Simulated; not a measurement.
## As (honeycomb bilayer): band edges against the vacuum level

How far do hybrids and GW move each band edge of As (honeycomb bilayer) on an absolute scale?

Calculated with an electronic-structure code; density functionals and G0W0, plane waves, PAW, Coulomb interaction cut off across the vacuum.

## Step 1: The starting structure

The cell holds 4 atoms: 4 As. Its edges and angles: a = 3.614 Å, b = 3.614 Å, c = 34.100 Å, α = 90.0°, β = 90.0°, γ = 120.0°. Regions: layer 1 (As-hc), 2 atoms (2 As); layer 2 (As-hc), 2 atoms (2 As). Vacuum lies along c.

The structure was relaxed with PBE-D3(BJ). In the band run's own cell and settings the largest force is 0.10 eV/Å. The runs that relaxed it are not among those shown. The Coulomb interaction is cut off across the vacuum.

## Step 2: PBE, 6×6×1 mesh

Levels along a band path, at the cheap level, show where the edges lie and whether the meshes to come will hold them.

This step: DFT, PBE, plane waves, PAW; PAW set soft_1.

input.yaml reads:

```yaml
crystal:
  lattice:
    - [3.6140216397, 0.0, 0.0]
    - [-1.8070108198, 3.1298345498, 0.0]
    - [0.0, 0.0, 34.1]
  atoms:
    - { symbol: As, position: [0.3333333333, 0.6666666667, 0.4605382357] }
    - { symbol: As, position: [0.6666666667, 0.3333333333, 0.4201710898] }
    - { symbol: As, position: [0.3333333333, 0.6666666667, 0.5798289102] }
    - { symbol: As, position: [0.0, 0.0, 0.5393127321] }
  periodic: [true, true, false]
kpoints:
  mp_grid: { grid: [6, 6, 1] }
  band_path:
    path:
      - [0, 0, 0]
      - [0.5, 0, 0]
      - [0.3333333333333, 0.3333333333333, 0]
      - [0, 0, 0]
    npoints: 10
hamiltonian:
  xc: pbe
  pseudopotentials: { kind: paw, paw: { folder: soft_1 } }
scf:
  occupations: { method: fermi_dirac, width: 0.02 }
  n_extra_bands: 5
output:
  eigenvalues: true
  forces: true
  stress: true
  write_density: true
  write_potential: true
  elf: true
  volumetric_format: npy
```

Started as:

```console
dft run input.yaml --threads 4 --pin off --max-ram 17510MiB --backend cpu --events-out ev --progress --plain --runs-dir out
```

Numbers of over 12 decimals in the logs are rounded to 6 here.

The log of the run:

```text
scf.n_extra_bands = 5 over 30 filled bands (N_el = 60.0): the run solves 35 bands
Engine: dft, aarch64-unknown-linux-gnu
Pseudopotentials: kind: paw
Pseudopotential: As, paw, valence charge 15, recommended cutoff 420 eV (normal), soft_1/As.paw
Functional definition: PBE
  parameter kappa = 0.804
  parameter beta = 0.066725
  exchange = pbe_x(kappa = kappa, mu = beta*pi^2/3)
  correlation = pbe_c(beta = beta)
Crystal: 4 atoms, lattice volume = 385.715 Å³
Basis set: ecut = 420 eV, 7433 PW (Γ), exchange–correlation on 50×50×480 points (8 copies of the dense FFT grid, shifted against one another)
Bands: 35, of which v1, the nominal top of the filled ones, is band 30 counted from 1 (29 counted from 0)
Symmetry: 6 space group operations
Space group: P3m1 (ITA 156), of the structure as read, at distance tolerance 7.3e-5 Å
k-points: 7 of 36 (time reversal used)
Non-local potential: As, projectors of the file, l = 0: 2, l = 1: 2, l = 2: 3, l = 3: 1
PAW form: soft (Blöchl's): semilocal exchange-correlation on the pseudo side does not see the compensation charge
PAW one-centre angular grid: As, 590 points (default); XC on 64 Gauss nodes
Initial density: superposition of atomic densities (neutral atoms: chi_scale 0, normalization atom)
Initial wavefunctions: pseudopotential atomic-orbital guess
Functional: x = pbe(κ = 0.804, μ = 0.219515), c = pbe(β = 0.066725)
iter 1 solved again at ethr=9.01e-4 eV; its pass at ethr=3.10e-3 eV (dr2=5.40e-1 eV) is discarded
SCF iter   1: F=—  HF=-19424.539531 eV  |F-HF|=—  |Δ(HF+E_count)|=         —  Δρ=1.32e-2  dr2=5.41e-1  ethr=9.01e-4  ⟨swp⟩=1.9  Hψ=1617  notcnv=0
preconditioner: auto → Resta (q_TF=auto, 2.001 Å⁻¹)  ε∞=2.0  [insulator: Δε(μ)=0.678 eV  Ē_g=8.659 eV  σ=0.020 eV  W_gap=1.00  n_scr=20 (ndim 8)  ℏωp=8.5 eV  f_vac=0.726  D(μ)=0.00/eV (n_scr^D=0)  ε∞_Penn≈2.0  vacuum switching on, ρ_ref=5.4e-3 e/Å³]
SCF iter   2: F=—  HF=-19424.488346 eV  |F-HF|=—  |Δ(HF+E_count)|=   5.12e-2  Δρ=7.12e-3  dr2=2.18e-1  ethr=9.01e-4  ⟨swp⟩=3.1  Hψ=446  notcnv=0
SCF iter   3: F=—  HF=-19424.580123 eV  |F-HF|=—  |Δ(HF+E_count)|=   9.18e-2  Δρ=4.72e-3  dr2=1.48e0  ethr=3.63e-4  ⟨swp⟩=4.1  Hψ=636  notcnv=0  defer=6  recentre
SCF iter   4: F=—  HF=-19424.472556 eV  |F-HF|=—  |Δ(HF+E_count)|=   1.08e-1  Δρ=1.18e-3  dr2=4.62e-2  ethr=3.63e-4  ⟨swp⟩=4.3  Hψ=642  notcnv=0  defer=5
SCF iter   5: F=—  HF=-19424.468007 eV  |F-HF|=—  |Δ(HF+E_count)|=   4.55e-3  Δρ=6.12e-4  dr2=1.32e-3  ethr=7.71e-5  ⟨swp⟩=4.1  Hψ=384  notcnv=0  defer=7
SCF iter   6: F=—  HF=-19424.468541 eV  |F-HF|=—  |Δ(HF+E_count)|=   5.33e-4  Δρ=2.01e-4  dr2=1.16e-4  ethr=2.20e-6  ⟨swp⟩=3.0  Hψ=363  notcnv=0  defer=5
SCF iter   7: F=—  HF=-19424.468649 eV  |F-HF|=—  |Δ(HF+E_count)|=   1.08e-4  Δρ=3.17e-5  dr2=4.19e-6  ethr=1.93e-7  ⟨swp⟩=2.9  Hψ=332  notcnv=0  defer=5
SCF iter   8: F=—  HF=-19424.468675 eV  |F-HF|=—  |Δ(HF+E_count)|=   2.60e-5  Δρ=1.26e-5  dr2=6.18e-7  ethr=6.99e-9  ⟨swp⟩=3.4  Hψ=502  notcnv=0  defer=5
SCF iter   9: F=-19424.468676 eV  HF=-19424.468676 eV  |F-HF|=1.10e-8  |Δ(HF+E_count)|=   8.25e-7  Δρ=3.55e-6  dr2=5.87e-8  ethr=1.67e-10  ⟨swp⟩=19.7  Hψ=2706  notcnv=0
SCF 1 converged in 9 iterations: F = -19424.468676 eV  dr2 = 5.87e-8
[...]
NSCF: frozen V_eff on 31 k-points
SCF converged after 9 iterations
Free energy (F): -19424.468676 eV
Harris-Foulkes:  -19424.468676 eV  (|F-HF|=1.10e-8)
Internal energy: -19424.468676 eV  (E = F + TS)
E sigma→0 (E₀):  -19424.468676 eV
Entropy (-TS):   -0.000000 eV (-0.000 meV/atom)
Fermi energy:    -4.424939 eV
--- Per-component energies (eV) ---
  E_band       = -1830.628735
  E_kinetic    = 385.801573
  E_local      = -181200.347736  (includes V_loc(G=0)·N_el)
  E_nonlocal   = -1571.865801
  E_hartree    = 90648.648787
  E_xc         = -279.926718
  E_vxc        = -292.471965  (∫ρ·V_xc dr)
  E_paw        = -8053.481980  (= ΣΔE_a)
  E_vpaw       = -449.025444  (= ΣTr[D̂ρ^β])
  E_aug_tail   = -0.000027  (compensation charges beyond the density's cutoff)
  E_ewald      = 80646.703226
  E_smearing   = -0.000000  (= −TS)
  E_closure    = 0.000000  (closes the sum)
  Σ components = -19424.468676   (vs F -19424.468676, Δ=0.00e0)
--- Forces (eV/Å), atoms counted from 1 ---
  atom   1  As     0.00000000    -0.00000000    -0.07300697
  atom   2  As     0.00000000     0.00000000    -0.10065212
  atom   3  As     0.00000000     0.00000000     0.09645967
  atom   4  As     0.00000000    -0.00000000     0.07720803
  max |Σ_I F_I| component: 8.62e-6 eV/Å
--- 2D stress c σ (N/m, compression-positive) ---
        1.697315       0.000000       0.000000
        0.000000       1.697315       0.000000
        0.000000       0.000000       0.000000
  P = ½ c Tr σ = 1.6973 N/m
--- Band table (eV; the first three rows and the last of 7) ---
  k-point 0: bands = [... 26 lower, -5.5659, -5.3576, -5.3576, -4.7914, -3.5975, -2.4815, -2.1148, -2.1148, ... 1 higher]
  k-point 1: bands = [... 26 lower, -6.3017, -6.2580, -5.9787, -4.7344, -3.1811, -2.8472, -1.5880 (-1.5880°), -1.2457, ... 1 higher]
  k-point 2: bands = [... 26 lower, -7.1475, -6.8304, -6.4708, -5.9411, -4.1157, -3.0225, -1.6310, -1.4101, ... 1 higher]
  k-point 6: bands = [... 26 lower, -8.1281, -7.5698, -7.3507, -6.7663, -3.6005, -3.2235, -1.4324, -0.5180, ... 1 higher]
  ° read free of the cell's end (the report's vacuum.weakly_bound_levels)
```

The job ended after 7.6 s (4 threads of Arm Neoverse V1, shared host; peak memory 0.78 GiB; 29 s of CPU time).

This step gave:

```
filled bands                    : 30
gap                             : 0.3905 eV
valence top at                  : k = (0.067, 0.067, 0.000)
conduction bottom at            : k = (0.350, 0.000, 0.000)
least direct gap                : 1.194 eV
cell height                     : 34.10 Å
thickness between outer atoms   : 5.444 Å
ionisation potential (top face) : 4.434 eV
electron affinity (top face)    : 4.044 eV
```

The gap is indirect, with the least direct gap 0.80 eV higher.

Table of planar mean of the electrostatic potential energy by height above the sheet's middle:

height above the sheet's middle (Å), planar mean of the electrostatic potential energy (eV) and a bar from the least value:
```
     -9.5        0.1 ##############################
     -9.0        0.1 ##############################
     -8.5        0.1 ##############################
     -8.0        0.1 ##############################
     -7.5        0.1 ##############################
     -7.0        0.1 ##############################
     -6.5        0.1 ##############################
     -6.0        0.1 ##############################
     -5.5        0.1 ##############################
     -5.0        0.0 ##############################
     -4.5       -0.2 #############################
     -4.0       -1.2 ###########################
     -3.5       -4.9 #################
     -3.0       -6.8 ############
     -2.5       -7.7 #########
     -2.0      -11.2 
     -1.5       -7.3 ##########
     -1.0       -7.0 ###########
     -0.5       -4.5 ##################
      0.0       -2.0 #########################
      0.5       -4.6 ##################
      1.0       -7.1 ###########
      1.5       -7.5 ##########
      2.0      -11.3 
      2.5       -7.8 #########
      3.0       -6.9 ############
      3.5       -5.1 ################
      4.0       -1.3 ##########################
      4.5       -0.4 #############################
      5.0       -0.2 #############################
      5.5       -0.1 ##############################
      6.0       -0.1 ##############################
      6.5       -0.1 ##############################
      7.0       -0.1 ##############################
      7.5       -0.1 ##############################
      8.0       -0.1 ##############################
      8.5       -0.1 ##############################
      9.0       -0.1 ##############################
      9.5       -0.1 ##############################
```

## Step 3: HSE06, 6×6×1 mesh

The screened hybrid is the usual rung above semilocal functionals: a quarter of exact exchange, cut off beyond a few ångström.

This step: DFT, HSE06, plane waves, PAW; PAW set soft_1.

input.yaml reads:

```yaml
crystal:
  lattice:
    - [3.6140216397, 0.0, 0.0]
    - [-1.8070108198, 3.1298345498, 0.0]
    - [0.0, 0.0, 34.1]
  atoms:
    - { symbol: As, position: [0.3333333333, 0.6666666667, 0.4605382357] }
    - { symbol: As, position: [0.6666666667, 0.3333333333, 0.4201710898] }
    - { symbol: As, position: [0.3333333333, 0.6666666667, 0.5798289102] }
    - { symbol: As, position: [0.0, 0.0, 0.5393127321] }
  periodic: [true, true, false]
kpoints:
  mp_grid: { grid: [6, 6, 1] }
  band_path:
    path:
      - [0.0, 0.0, 0.0]
      - [0.5, 0.0, 0.0]
      - [0.3333333333, 0.3333333333, 0.0]
      - [0.0666666667, 0.0666666667, 0.0]
      - [0.35, 0.0, 0.0]
    npoints: 1
hamiltonian:
  xc: hse06
  pseudopotentials: { kind: paw, paw: { folder: soft_1 } }
scf:
  occupations: { method: fixed }
  n_extra_bands: 5
output:
  eigenvalues: true
```

The log of the run:

```text
[...]
davidson cushion auto → on  (no smearing: the cushion is to keep the highest requested band from converging to the state above it; pin scf.eigensolver.cushion to override)
Crystal: 4 atoms, lattice volume = 385.715 Å³
Basis set: ecut = 420 eV, 7433 PW (Γ)
Bands: 35, of which v1, the nominal top of the filled ones, is band 30 counted from 1 (29 counted from 0)
[... 1 set-up line left out ...]
[...]
k-points: 7 of 36 (time reversal used)
[...]
SCF iter   9: F=-19424.469943 eV  HF=-19424.469949 eV  |F-HF|=6.35e-6  |Δ(HF+E_count)|=   4.34e-5  Δρ=3.16e-5  dr2=5.06e-6  ethr=8.31e-7  ⟨swp⟩=3.9  Hψ=606  notcnv=0
SCF 1 stopped early in 9 iterations: F = -19424.469943 eV  dr2 = 5.06e-6
[...]
NSCF: frozen V_eff on 5 k-points
hybrid SCF converged: 2 outer / 14 inner (+9 warm-up), last move |dexx| = 2.70e-6 eV, tail = 1.74e-7 eV
Stability not checked: this state was not tested for a lower state beside it, because the functional holds exact exchange (a hybrid, or Hartree-Fock), whose exchange loop this test does not read (fock_operator; see scf.lower_state_search)
Free energy (F): -19428.918866 eV
Frozen-core exchange: fock
[...]
Internal energy: -19428.918866 eV  (E = F + TS)
E sigma→0 (E₀):  -19428.918866 eV
Fermi energy:    -5.040715 eV
[...]
--- Band table (eV; the first three rows and the last of 7) ---
  k-point 0: bands = [... 26 lower, -6.0412, -5.8116, -5.8116, -5.0407, -3.2924, -2.2145, -1.8239, -1.8239, ... 1 higher]
  k-point 1: bands = [... 26 lower, -6.8501, -6.7920, -6.4875, -5.0678, -2.9580, -2.6186, -1.2394, -0.8526, ... 1 higher]
  k-point 2: bands = [... 26 lower, -7.7780, -7.4324, -7.0072, -6.4210, -3.9780, -2.8284, -1.3418, -1.0452, ... 1 higher]
  k-point 6: bands = [... 26 lower, -8.8706, -8.2373, -8.0029, -7.3563, -3.4698, -3.0351, -1.0677, -0.1026, ... 1 higher]
  the weakly bound empty levels are not read free of the cell's end (exact_exchange)
```

The job ended after 2.2 min (4 threads; peak memory 5 GiB).

Numbers from this step:

- gap: 0.8375 eV
- valence top at: k = (0.067, 0.067, 0.000)
- conduction bottom at: k = (0.350, 0.000, 0.000)
- least direct gap: 1.748 eV
- cell height: 34.10 Å
- thickness between outer atoms: 5.444 Å
- ionisation potential (top face): 4.740 eV
- electron affinity (top face): 3.902 eV
- exact-exchange fraction: 0.25

The gap stands +0.45 eV against PBE.

## Step 4: G0W0@PBE, 259 bands, 6×6×1 mesh

Now the one-shot GW correction: screening in the RPA, then the self-energy of the levels asked for. This step takes PAW set soft_1 files.

This step: G0W0 on PBE, plane waves, PAW; PAW set soft_1.

input.yaml reads:

```yaml
crystal:
  lattice:
    - [3.6140216397, 0.0, 0.0]
    - [-1.8070108198, 3.1298345498, 0.0]
    - [0.0, 0.0, 34.1]
  atoms:
    - { symbol: As, position: [0.3333333333, 0.6666666667, 0.4605382357] }
    - { symbol: As, position: [0.6666666667, 0.3333333333, 0.4201710898] }
    - { symbol: As, position: [0.3333333333, 0.6666666667, 0.5798289102] }
    - { symbol: As, position: [0.0, 0.0, 0.5393127321] }
  periodic: [true, true, false]
kpoints:
  mp_grid: { grid: [6, 6, 1] }
hamiltonian:
  xc: pbe
  pseudopotentials: { kind: paw, paw: { folder: soft_1 } }
scf:
  occupations: { method: fixed }
gw:
  n_empty_bands: 229
  ecut_chi: 41
  qp_bands: [v2, c2]
  qp_kpoints: band_edges
  screening: { model: contour_deformation }
```

The log of the run:

```text
[...]
Crystal: 4 atoms, lattice volume = 385.715 Å³
Basis set: ecut = 420 eV, 7433 PW (Γ)
Bands: 36, of which v1, the nominal top of the filled ones, is band 30 counted from 1 (29 counted from 0)
[... 1 set-up line left out ...]
[...]
k-points: 7 of 36 (time reversal used)
[...]
1    32     -2.8471    -9.1753    -3.2099   -12.9354  0.7387    -2.2876    -2.2969  root
[...]
6    29     -7.3506   -15.6160     2.2787   -13.1415  0.6886    -7.5473    -7.5464  root
     6    30     -6.7661   -15.8219     1.9847   -13.7062  0.7120    -6.8997    -6.8971  root
     6    31     -3.6002    -7.8323    -3.1050   -11.3033  0.7378    -3.2328    -3.2343  root
     6    32     -3.2234    -8.1447    -3.2084   -11.7877  0.7389    -2.7839    -2.7888  root
[key lines of the parts left out:]
SCF converged after 10 iterations
Free energy (F): -19424.468667 eV
Fermi energy:    -4.734253 eV
```

Run time: 1.8 min. Hardware: 4 threads; peak memory 2.5 GiB; 7.1 min of CPU time.

Numbers from this step:

```
bands summed                                 : 259
plane waves in the screening matrix          : 209
G0W0 gap on the mesh                         : 1.078 eV
k of the valence top                         : 0, 0.1667, 0
k of the conduction bottom                   : 0, 0.3333, 0
starting gap on the mesh                     : 0.6188 eV
least direct G0W0 gap on the computed points : 1.928 eV
```

The gap on the mesh goes from 0.62 eV to 1.08 eV, a correction of +0.46 eV. Between the two edge states, bare exchange in place of the xc potential would open the gap by 4.36 eV, and correlation takes back 3.90 eV. The start differs from the 0.39 eV found before because this mesh misses an edge.

## Step 5: G0W0@PBE, 598 bands, 6×6×1 mesh

Bands and screening cutoff are moved together, since each hides the error of the other.

input.yaml, as its differences from that of step 4:

```diff
@@ -18,5 +18,6 @@
   occupations: { method: fixed }
+  convergence: { dr2_threshold: 1.0e-10 }
 gw:
-  n_empty_bands: 229
-  ecut_chi: 41
+  n_empty_bands: 568
+  ecut_chi: 75.0
   qp_bands: [v2, c2]
```

The log of the run:

```text
[...]
Crystal: 4 atoms, lattice volume = 385.715 Å³
Basis set: ecut = 420 eV, 7433 PW (Γ)
Bands: 36, of which v1, the nominal top of the filled ones, is band 30 counted from 1 (29 counted from 0)
[... 1 set-up line left out ...]
[...]
k-points: 7 of 36 (time reversal used)
[...]
1    32     -2.8471    -9.1753    -3.4417   -12.9354  0.7359    -2.5253    -2.5288  root
[...]
6    29     -7.3507   -15.6160     2.0201   -13.1415  0.6878    -7.8130    -7.8051  root
     6    30     -6.7661   -15.8219     1.6953   -13.7062  0.7078    -7.1937    -7.1865  root
     6    31     -3.6002    -7.8323    -3.2814   -11.3033  0.7357    -3.4117    -3.4107  root
     6    32     -3.2234    -8.1447    -3.3963   -11.7877  0.7369    -2.9755    -2.9768  root
[key lines of the parts left out:]
SCF converged after 14 iterations
Free energy (F): -19424.468667 eV
Fermi energy:    -4.734267 eV
```

Wall time 12 min (4 threads); peak memory 7 GiB.

Numbers from this step:

```yaml
bands_summed: 598
plane_waves_in_the_screening_matrix: 607
g0w0_gap_on_the_mesh: 1.199 eV
k_of_the_valence_top: 0, 0.1667, 0
k_of_the_conduction_bottom: 0, 0.3333, 0
starting_gap_on_the_mesh: 0.6188 eV
least_direct_g0w0_gap_on_the_computed_points: 1.955 eV
```

Against the run with 6×6×1 mesh, 229 empty bands, screening to 41 eV, PAW set soft_1 files, the gap moves by +0.12 eV.

## Step 6: Edges on one scale

Energies in eV below the vacuum level of the top face. Times are wall times on 4 threads of Arm Neoverse V1, shared host, good to a factor of about two.

| level | mesh | ionisation potential | electron affinity | difference | time |
| --- | --- | --- | --- | --- | --- |
| PBE | 6×6×1 | 4.43 | 4.04 | 0.39 | 7.6 s |
| HSE06 | 6×6×1 | 4.74 | 3.90 | 0.84 | 2.2 min |
| G0W0@PBE, 259 bands | 6×6×1 | 4.68 | 3.60 | 1.08 | 1.8 min |
| G0W0@PBE, 598 bands | 6×6×1 | 4.99 | 3.79 | 1.20 | 12 min |

## Step 7: What came out

```yaml
pbe: IP 4.43 eV, EA 4.04 eV
hse06: IP 4.74 eV, EA 3.90 eV
g0w0_pbe_598_bands_short_of_the_band_limit: IP 4.99 eV, EA 3.79 eV
estimated_g0w0_limit: IP 5.23 eV, EA 3.94 eV
known_limits: not at the basis limit; coarse mesh for a sheet; no spin-orbit coupling
```

**Reading.** From 259 to 598 bands the ionisation potential grows by +0.31 eV while the gap changes by +0.12 eV. A line in one over the bands estimates limits of 5.23 eV and 3.94 eV. The sheet has a dipole: the vacuum levels of its two faces differ (by 0.15 eV in one of the runs), so the bottom face's values shift. The 6×6×1 mesh misses a band edge: over a band path and the mesh of a run apart the PBE gap is 0.39 eV, so the G0W0 gap over the zone may lie about 0.23 eV below its value on the mesh. Absolute G0W0 levels, the valence edge above all, usually converge more slowly with bands than the gap, and all values hold for this one mesh. The mesh in the plane is coarse for a sheet; gap and any exciton binding can still move on denser ones. The many-body steps are scalar-relativistic: spin-orbit coupling is not in them.

[Paths, hosts, dates, memory and timing lines, banners, echoed tables and standing remarks are left out of the program output.]

[Logs are printed without paths, hosts, clocks, repeated set-up lines and the standing remarks that a program may print on its own settings, such as how far it seeks lower states.]

[Runs of the session that timed out or met a known fault of the program may be left out.]

[Cells called generated may have been cut or substituted from an entry of the Crystallography Open Database or the Materials Project.]

[Hosts, paths, dates, database ids (printed as entryN), source tags and the programs' standing remarks are cut or masked in the printed files.]
